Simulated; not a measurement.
# Magnetic starts on CoTe2 in the CdI2 structure

Aim: find out whether CoTe2 in the CdI2 structure keeps magnetic moments.

Program: an electronic-structure code. Level of theory: LDA with U = 2.8 eV on Co d, ortho-atomic projectors; plane waves, U on orthogonalised atomic orbitals unless named otherwise, collinear spin, no spin–orbit coupling. Results are calculated unless marked as measured.

## 1. The starting structure

Symmetry: P-3m1, No. 164, trigonal system. Conventional cell: a = 3.697 Å, b = 3.697 Å, c = 5.164 Å, α = 90.00°, β = 90.00°, γ = 120.00°. Nearest to Co lie 6 Te at 2.49 Å. Te has 3 Co at 2.49 Å nearest. CdI2 prototype, lattice guessed from radii. Farther neighbours and most contacts between anions are not listed.

Structure file:

```cif
data_structure
_symmetry_space_group_name_H-M 'P 1'
_symmetry_Int_Tables_number 1
_cell_length_a 3.6971
_cell_length_b 3.6971
_cell_length_c 5.1642
_cell_angle_alpha 90.000
_cell_angle_beta 90.000
_cell_angle_gamma 120.000
_cell_volume 61.13
loop_
_atom_site_label
_atom_site_type_symbol
_atom_site_fract_x
_atom_site_fract_y
_atom_site_fract_z
_atom_site_occupancy
Co1 Co 0.00000 0.00000 0.00000 1
Te2 Te 0.33333 0.66667 0.24968 1
Te3 Te 0.66667 0.33333 0.75032 1
```

This cell was built for the study (CdI2 prototype, lattice guessed from radii), not taken from an experiment; the compound need not form in this structure.

The cell was relaxed beforehand under PBEsol with U = 3.5 eV on Co d, ortho-atomic projectors, D3(BJ) dispersion, from parallel moments.

## 2. A first run with parallel moments

One run in the crystal's own cell, under LDA with U = 2.8 eV on Co d, ortho-atomic projectors, shows which elements keep a moment. Transition or f elements with 0.3 μB or more enter the spin model; moments induced on other atoms do not.

input.yaml reads:

```yaml
crystal:
  lattice:
    - [3.697127789, 2.7695e-05, 0.0]
    - [-1.848587879, 3.201792739, 0.0]
    - [0.0, 0.0, 5.164203006]
  atoms:
    - { symbol: Co, position: [0.0, 0.0, 0.0], spin: 3.0 }
    - { symbol: Te, position: [0.333333333, 0.666666667, 0.249681375] }
    - { symbol: Te, position: [0.666666667, 0.333333333, 0.750318625] }
magnetization:
  spin_polarized: true
kpoints:
  mp_grid: { grid: [8, 8, 5] }
hamiltonian:
  xc: lda
  hubbard:
    sites: [{ species: Co, l: d, u_eff: 2.8 }]
    projectors: ortho-atomic
scf:
  occupations: { method: fermi_dirac, width: 0.05 }
output:
  eigenvalues: true
```

On the command line:

```bash
$ dft run input.yaml --threads 4 --pin off --max-ram 8192MiB --backend cpu --events-out ev --progress --plain --runs-dir out
```

Numbers of over 12 decimals in the logs are rounded to 6 here.

The program printed:

```text
Engine: dft, aarch64-unknown-linux-gnu
Pseudopotentials: kind: paw
Pseudopotential: Co, paw, valence charge 17, recommended cutoff 420 eV (normal), Co.paw
Pseudopotential: Te, paw, valence charge 16, recommended cutoff 420 eV (normal), Te.paw
Functional definition: SPW92
  exchange = slater_x
  correlation = pw_c
Crystal: 3 atoms, lattice volume = 61.131 Å³
Basis set: ecut = 420 eV, 1241 PW (Γ)
Bands: 32, of which v1, the nominal top of the filled ones, is band 25 counted from 1 (24 counted from 0)
Symmetry: 12 space group operations
Space group: P-3m1 (ITA 164), of the structure as read, at distance tolerance 3.9e-5 Å
Magnetic group: BNS 164.85 (UNI 1315), of the structure as read, at distance tolerance 3.9e-5 Å
k-points: 40 of 320
Non-local potential: Co, projectors of the file, l = 0: 3, l = 1: 2, l = 2: 3, l = 3: 1
Non-local potential: Te, projectors of the file, l = 0: 2, l = 1: 2, l = 2: 2, l = 3: 2
PAW form: soft (Blöchl's): semilocal exchange-correlation on the pseudo side does not see the compensation charge
PAW frozen core: Co, regenerated for the run's functional, and the local potential with it (the file was generated under x = pbe(κ = 0.804, μ = 0.219515), c = pbe(β = 0.066725))
PAW frozen core: Te, regenerated for the run's functional, and the local potential with it (the file was generated under x = pbe(κ = 0.804, μ = 0.219515), c = pbe(β = 0.066725))
PAW one-centre angular grid: Co, 590 points (default); XC on 64 Gauss nodes
PAW one-centre angular grid: Te, 590 points (default); XC on 64 Gauss nodes
Initial density: superposition of atomic densities (chi_scale 0.1, normalization cell)
Starting moments: Σ|m| = 3 μB on 1 of 3 sites
Initial wavefunctions: pseudopotential atomic-orbital guess
Functional: x = slater, c = lda
SCF iter   1: F=—  HF=-18716.901573 eV  |F-HF|=—  |Δ(HF+E_count)|=         —  Δρ=2.11e-1 (↑3.80e-2 ↓2.11e-1)  dr2=2.47e1  dr2_m=8.14e0  M=0.483 μB ∫|m|=0.896 μB  β_m=0.30  ethr=3.10e-3  ⟨swp⟩=6.8  Hψ=10904  notcnv=0  defer=11
preconditioner: auto → Kerker (q_TF=auto, 2.630 Å⁻¹)  [metal: Δε(μ)=0.018 eV  Ē_g=10.976 eV  σ=0.050 eV  W_gap=0.09  n_scr=22 (ndim 8)  ℏωp=21.8 eV  f_vac=0.000  D(μ)=1.31/eV (n_scr^D=8)]
spin=Collinear: Kerker preconditioning applied to the charge; magnetization (m = ρ↑ − ρ↓) channel mixes plain (no charge-response kernel on spin).
SCF iter   2: F=—  HF=-18715.963796 eV  |F-HF|=—  |Δ(HF+E_count)|=   9.38e-1  Δρ=9.46e-2 (↑9.46e-2 ↓3.17e-2)  dr2=2.32e0  dr2_m=1.65e0  M=0.923 μB ∫|m|=1.492 μB  β_m=0.30  ethr=3.10e-3  ⟨swp⟩=3.1  Hψ=6055  notcnv=0  defer=152
[...]
SCF 1 converged in 21 iterations: F = -18716.136275 eV  dr2 = 1.90e-10
[...]
Symmetry: 1 space group operations
k-points: 162 of 320 (time reversal used)
[...]
spin=Collinear: Kerker preconditioning applied to the charge; magnetization (m = ρ↑ − ρ↓) channel mixes plain (no charge-response kernel on spin).
[...]
an SCF from ferromagnetic starting moments (3.00, 0.00, 0.00 Bohr magnetons, atom by atom) was given up at its iteration 8, 0.76 meV above the state that the run had reached, since its moments had collapsed: that state stands; the SCF set out from the atoms and, under a Hubbard term, can stand on another filling of the shells than the run's state, so that by this SCF it is not known whether that order lies lower
WARN: the starting moments were not kept: the SCF closed with an absolute magnetisation of 3.1e-6 μB, where they sum to 3 μB in size (1 site). That is at most 0.1 of that sum. Measured as dr2_m measures the in/out step, that magnetisation stands 6.0e-12 eV from none, at or under the dr2_threshold of 1.0e-7 eV: it is no larger than a step whose dr2_m would equal this threshold. The system may hold no moment; this SCF  [...]
SCF converged after 21 iterations
Magnetization: -0.0000 μB (24.5000 up, 24.5000 down)
Absolute magnetization: 0.0000 μB (∫|ρ↑−ρ↓|, with the PAW one-centre terms)
Spin contamination: 0.0000 ħ² per cell (⟨S²⟩ above its minimum at these occupations)
Per-site moments (μB) at R_I (Å): [(9.104885809613688e-7, 1.028674), (-2.343666824080939e-7, 1.028674), (-2.343666824698172e-7, 1.028674)]
Free energy (F): -18716.136275 eV
Harris-Foulkes:  -18716.136275 eV  (|F-HF|=8.73e-11)
Internal energy: -18716.125771 eV  (E = F + TS)
E sigma→0 (E₀):  -18716.131023 eV
Entropy (-TS):   -0.010503 eV (-3.501 meV/atom)
Fermi energy:    13.670630 eV
--- Per-component energies (eV) ---
  E_band       = -690.953201
  E_kinetic    = 827.074236
  E_local      = -5947.711332  (includes V_loc(G=0)·N_el)
  E_nonlocal   = -142.424544
  E_hartree    = 3132.072805
  E_xc         = -408.440559
  E_vxc        = -418.481091  (∫ρ·V_xc dr)
  E_hubbard    = 1.761203  (on-site DFT+U / exact-exchange correction)
  E_vhub       = -7.975530  (the Hubbard potential's part of the band-sum identity)
  E_paw        = -10479.025244  (= ΣΔE_a)
  E_vpaw       = -1265.580454  (= ΣTr[D̂ρ^β])
  E_aug_tail   = -0.000341  (compensation charges beyond the density's cutoff)
  E_ewald      = -5701.207567
  E_core_change = 1.775573  (= ΣΔE_core)
  E_smearing   = -0.010503  (= −TS)
  E_closure    = 0.000000  (closes the sum)
  Σ components = -18716.136275   (vs F -18716.136275, Δ=0.00e0)
--- Band table (eV; the first three rows and the last of 80) ---
  k-point 0 ↑: bands = [... 21 lower, 12.2802, 14.6537, 14.6537, 15.7327, 15.7327, 16.6969, 17.8532, 20.8495, ... 3 higher]
  k-point 1 ↑: bands = [... 21 lower, 12.2732, 14.3760, 14.3760, 15.7415, 16.0808, 16.0808, 18.0860, 20.6090, ... 3 higher]
  k-point 2 ↑: bands = [... 21 lower, 12.1601, 14.0524, 14.0524, 14.0572, 16.5554, 16.5554, 18.7636, 20.0862, ... 3 higher]
  k-point 39 ↓: bands = [... 21 lower, 11.7357, 11.9032, 12.2319, 12.4381, 16.0385, 16.6408, 20.4810, 21.4779, ... 3 higher]
Occupation matrices written to <dir>
```

It took 15 s on 4 threads of Arm Neoverse V2, shared host; peak memory 0.76 GiB; 53 s of CPU time.

The column dr2 measures how far the density is from self-consistency, as an energy; F and HF (Harris–Foulkes) agree once it is small.

No atom keeps a moment above 0.05 μB.

The run ends non-magnetic; no element reaches 0.3 μB.

## 3. Parallel start

The parallel start is run again with a narrower occupation width, which is kinder to small moments.

input.yaml: that of step 2 with these lines changed.

```diff
@@ -19,3 +19,3 @@
 scf:
-  occupations: { method: fermi_dirac, width: 0.05 }
+  occupations: { method: fermi_dirac, width: 0.04 }
 output:
```

The program printed:

```text
[...]
Crystal: 3 atoms, lattice volume = 61.131 Å³
Basis set: ecut = 420 eV, 1241 PW (Γ)
Bands: 32, of which v1, the nominal top of the filled ones, is band 25 counted from 1 (24 counted from 0)
[... 1 set-up line left out ...]
[...]
k-points: 40 of 320
[...]
Starting moments: Σ|m| = 3 μB on 1 of 3 sites
[...]
SCF iter   1: F=—  HF=-18716.899630 eV  |F-HF|=—  |Δ(HF+E_count)|=         —  Δρ=2.11e-1 (↑3.81e-2 ↓2.11e-1)  dr2=2.47e1  dr2_m=8.16e0  M=0.477 μB ∫|m|=0.899 μB  β_m=0.30  ethr=3.10e-3  ⟨swp⟩=7.0  Hψ=10992  notcnv=0  defer=5
[...]
SCF iter  21: F=-18716.134333 eV  HF=-18716.134333 eV  |F-HF|=1.13e-10  |Δ(HF+E_count)|=  6.91e-11  Δρ=3.03e-7 (↑3.03e-7 ↓2.72e-7)  dr2=2.44e-10  dr2_m=9.21e-12  M=-0.000 μB ∫|m|=0.000 μB  ethr=4.72e-12  ⟨swp⟩=1.1  Hψ=6160  notcnv=0
SCF 1 converged in 21 iterations: F = -18716.134333 eV  dr2 = 2.44e-10
[...]
[... 1 set-up line left out ...]
k-points: 162 of 320 (time reversal used)
[...]
SCF converged after 21 iterations
Magnetization: -0.0000 μB (24.5000 up, 24.5000 down)
Absolute magnetization: 0.0000 μB (∫|ρ↑−ρ↓|, with the PAW one-centre terms)
[...]
Per-site moments (μB) at R_I (Å): [(9.260299138261311e-7, 1.028674), (-2.900206654944777e-7, 1.028674), (-2.900206654286037e-7, 1.028674)]
Free energy (F): -18716.134333 eV
[...]
Internal energy: -18716.127202 eV  (E = F + TS)
E sigma→0 (E₀):  -18716.130767 eV
Entropy (-TS):   -0.007130 eV (-2.377 meV/atom)
Fermi energy:    13.668580 eV
[...]
--- Band table (eV; the first three rows and the last of 80) ---
  k-point 0 ↑: bands = [... 21 lower, 12.2798, 14.6538, 14.6538, 15.7329, 15.7329, 16.6969, 17.8531, 20.8494, ... 3 higher]
  k-point 1 ↑: bands = [... 21 lower, 12.2729, 14.3760, 14.3760, 15.7414, 16.0810, 16.0810, 18.0861, 20.6092, ... 3 higher]
  k-point 2 ↑: bands = [... 21 lower, 12.1600, 14.0524, 14.0524, 14.0569, 16.5557, 16.5557, 18.7637, 20.0864, ... 3 higher]
  k-point 39 ↓: bands = [... 21 lower, 11.7360, 11.9032, 12.2318, 12.4381, 16.0386, 16.6409, 20.4809, 21.4779, ... 3 higher]
Occupation matrices written to <dir>
```

Run time: 17 s. Hardware: 4 threads; peak memory 0.76 GiB; 56 s of CPU time.

No atom keeps a moment above 0.05 μB.

The run ends non-magnetic.

## 4. Compensated q=(0,0,1/2) +− start

Some crystals lose a parallel moment but keep an opposed one, so this pattern is tried.

input.yaml, the sections that differ from step 3:

```yaml
crystal:
  lattice:
    - [3.697127789, 2.7695e-05, 0.0]
    - [-1.848587879, 3.201792739, 0.0]
    - [0.0, 0.0, 10.328406012]
  atoms:
    - { symbol: Co, position: [0.0, 0.0, 0.0], spin: 3.0 }
    - { symbol: Co, position: [0.0, 0.0, 0.5], spin: -3.0 }
    - { symbol: Te, position: [0.333333333, 0.666666667, 0.1248406875] }
    - { symbol: Te, position: [0.333333333, 0.666666667, 0.6248406875] }
    - { symbol: Te, position: [0.666666667, 0.333333333, 0.3751593125] }
    - { symbol: Te, position: [0.666666667, 0.333333333, 0.8751593125] }
kpoints:
  mp_grid: { grid: [8, 8, 3] }
output:
  eigenvalues: true
  write_density: true
  write_potential: true
  elf: true
  volumetric_format: npy
# magnetization, hamiltonian, scf: as in step 3
```

The program printed:

```text
[...]
Crystal: 6 atoms, lattice volume = 122.262 Å³
Basis set: ecut = 420 eV, 2423 PW (Γ)
Bands: 63, of which v1, the nominal top of the filled ones, is band 49 counted from 1 (48 counted from 0)
[... 1 set-up line left out ...]
[...]
k-points: 25 of 192
[...]
Starting moments: Σ|m| = 6 μB on 2 of 6 sites
[...]
k-point 1 ↑: bands = [... 45 lower, 14.1325, 14.4413, 14.4413, 14.5720, 15.9961, 15.9961, 16.0049, 16.4290, ... 10 higher]
  k-point 2 ↑: bands = [... 45 lower, 13.3794, 13.9178, 13.9613, 14.4531, 15.0573, 15.4587, 16.0627, 16.2300, ... 10 higher]
  k-point 24 ↓: bands = [... 45 lower, 11.8917, 12.2639, 12.3635, 12.5719, 12.8906, 14.6278, 15.1305, 15.5822, ... 10 higher]
Occupation matrices written to <dir>
[key lines of the parts left out:]
SCF converged after 19 iterations
Magnetization: 0.0000 μB (49.0000 up, 49.0000 down)
Free energy (F): -37432.261283 eV
Fermi energy:    13.651377 eV
```

Wall time 47 s (4 threads); peak memory 1.4 GiB.

No atom keeps a moment above 0.05 μB.

The run ends non-magnetic.

## 5. Compensated q=(0,1/2,0) +− start

Some crystals lose a parallel moment but keep an opposed one, so this pattern is tried.

This run holds the same structure in another cell (b 3.697 → 7.394 Å, c 10.328 → 5.164 Å).

input.yaml, the sections that differ from step 4:

```yaml
crystal:
  lattice:
    - [3.697127789, 2.7695e-05, 0.0]
    - [-3.697175758, 6.403585478, 0.0]
    - [0.0, 0.0, 5.164203006]
  atoms:
    - { symbol: Co, position: [0.0, 0.0, 0.0], spin: 3.0 }
    - { symbol: Co, position: [0.0, 0.5, 0.0], spin: -3.0 }
    - { symbol: Te, position: [0.333333333, 0.3333333335, 0.249681375] }
    - { symbol: Te, position: [0.333333333, 0.8333333335, 0.249681375] }
    - { symbol: Te, position: [0.666666667, 0.1666666665, 0.750318625] }
    - { symbol: Te, position: [0.666666667, 0.6666666665, 0.750318625] }
kpoints:
  mp_grid: { grid: [8, 4, 5] }
output:
  eigenvalues: true
# magnetization, hamiltonian, scf: as in step 4
```

The program printed:

```text
[...]
Crystal: 6 atoms, lattice volume = 122.262 Å³
Basis set: ecut = 420 eV, 2429 PW (Γ)
Bands: 63, of which v1, the nominal top of the filled ones, is band 49 counted from 1 (48 counted from 0)
Symmetry: 4 space group operations
[...]
k-points: 53 of 160
[...]
Starting moments: Σ|m| = 6 μB on 2 of 6 sites
[...]
k-point 1 ↑: bands = [... 45 lower, 12.2729, 12.8046, 14.3760, 14.3760, 15.2529, 15.7414, 16.0810, 16.0810, ... 10 higher]
  k-point 2 ↑: bands = [... 45 lower, 12.1600, 13.4775, 14.0524, 14.0524, 14.0569, 15.1897, 16.1190, 16.5557, ... 10 higher]
  k-point 52 ↓: bands = [... 45 lower, 12.0462, 12.2375, 12.2375, 12.6006, 12.6006, 15.5954, 15.5954, 16.6699, ... 10 higher]
Occupation matrices written to <dir>
[key lines of the parts left out:]
SCF converged after 22 iterations
Magnetization: 0.0000 μB (49.0000 up, 49.0000 down)
Free energy (F): -37432.268665 eV
Fermi energy:    13.668587 eV
```

Elapsed: 63 s, on 4 threads; peak memory 1.2 GiB; 4.1 min of CPU time.

No atom keeps a moment above 0.05 μB.

The run ends non-magnetic.

## 6. Summary of results

```json
{
 "start “parallel +”": "non-magnetic",
 "start “compensated q=(0,0,1/2) +−”": "non-magnetic",
 "start “compensated q=(0,1/2,0) +−”": "non-magnetic"
}
```

What this shows: CoTe2 in the CdI2 structure keeps no moment at this level from any start that finished. The cell was built from a prototype and relaxed; a distortion that needs a larger cell, or another structure that the compound may prefer, is not captured.

[Logs and program files are shortened in this print: banners, set-up blocks, solver, clock and traceback lines can be left out without a mark of their own.]

[Logs are printed without paths, hosts, clocks, repeated set-up lines and the standing remarks that a program may print on its own settings, such as how far it seeks lower states.]

[Hosts, paths, dates, database ids (printed as entryN), source tags and the programs' standing remarks are cut or masked in the printed files.]

[Where a cell is said to come from a database of computed structures, the database is the Materials Project.]
